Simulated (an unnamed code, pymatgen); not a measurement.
# What cell gives these lines?

A single-phase powder gives the lines below with Mo Kα (mean) X-rays, λ = 0.71073 Å. Its formula is CoAg2PbS4.

Calculated pattern (pymatgen): kinematic powder X-ray diffraction, neutral independent atoms without anomalous dispersion, Lorentz-polarisation factor of an unpolarised beam without monochromator, no thermal factor. Listed are the 25 strongest lines between 0° and 30°, the first 20.

```
2θ (°)   d (Å)      I
 7.322  5.5655    0.6
 7.901  5.1579   12.9
 9.906  4.1158    0.7
12.329  3.3092  100.0
13.044  3.1287    9.0
14.027  2.9103   19.8
14.674  2.7827    8.1
16.119  2.5346   11.3
19.200  2.1309    4.5
19.681  2.0793    3.4
19.888  2.0579   19.3
20.354  2.0113   37.9
21.430  1.9114    4.0
23.466  1.7475   34.6
23.857  1.7193    0.6
24.250  1.6918    2.2
24.258  1.6913   16.1
24.805  1.6546    9.5
25.704  1.5976    1.1
26.769  1.5352    0.5
```

Q: What are the crystal system, the lattice parameters and the possible space groups?

A cell with tetragonal axes accounts for every line: 1/d² = (h² + k²)/a² + l²/c². Least squares over the listed lines gives 1/a² = 0.029517 and 1/c² = 0.008071 Å⁻².

| 2θ (°) | 1/d² obs | hkl | 1/d² calc |
| --- | --- | --- | --- |
| 7.322 | 0.03229 | 002 | 0.03229 |
| 7.901 | 0.03759 | 101 | 0.03759 |
| 9.906 | 0.05903 | 110 | 0.05903 |
| 12.329 | 0.09131 | 112 | 0.09132 |
| 13.044 | 0.10216 | 103 | 0.10216 |
| 14.027 | 0.11806 | 200 | 0.11807 |
| 14.674 | 0.12914 | 004 | 0.12914 |
| 16.119 | 0.15565 | 211 | 0.15566 |
| 19.200 | 0.22023 | 213 | 0.22023 |
| 19.681 | 0.23129 | 105 | 0.23130 |
| 19.888 | 0.23614 | 220 | 0.23613 |
| 20.354 | 0.24721 | 204 | 0.24721 |
| 21.430 | 0.27373 | 301 | 0.27372 |
| 23.466 | 0.32745 | 312 | 0.32745 |
| 23.857 | 0.33829 | 303 | 0.33829 |
| 24.250 | 0.34936 | 215 | 0.34937 |
| 24.258 | 0.34959 | 116 | 0.34960 |
| 24.805 | 0.36528 | 224 | 0.36528 |
| 25.704 | 0.39179 | 321 | 0.39179 |
| 26.769 | 0.42432 | 314 | 0.42431 |

Cell: a = 5.8206 Å, c = 11.1309 Å; volume 377.1 Å³.

All indices obey h+k+l=2n, so the lattice is body-centred (I). The space group sets no further condition on zones or rows. Absences alone leave I4, I-4, I4/m, I422, I4mm, I-4m2, I-42m and I4/mmm; intensities must choose among them.

In the model, 2 formula units of CoAg2PbS4 fill the cell, 23.6 Å³ a site, density 5.37 g/cm³.

The structure behind the pattern is CoAg2PbS4 in I-42m (no. 121):

```
site  atom       x       y       z
  2b    Pb     1/2     1/2       0
  4d    Ag     1/2       0     1/4
  2a    Co       0       0       0
  8i     S  0.2915  0.7085  0.3789
```

A made-up structure: cell and coordinates come from a PBE relaxation of a made-up starting structure.

Run times and hardware (CoAg2PbS4), all on 4 threads of Intel Xeon Platinum 8581C at 2.30GHz (Emerald Rapids), shared host:

| program | run | level | atoms | k-mesh | cutoff | wall time |
| --- | --- | --- | --- | --- | --- | --- |
| pymatgen | X-ray powder pattern | – | – | – | – | 0.98 s |
| unnamed code | cell relaxation | PBE, spin-polarised | 8 | 7×7×7 | 420 eV | 1.9 min |

[Logs are printed without paths, hosts, clocks, repeated set-up lines and the standing remarks that a program may print on its own settings, such as how far it seeks lower states.]

[A formula made up here can match a known compound.]
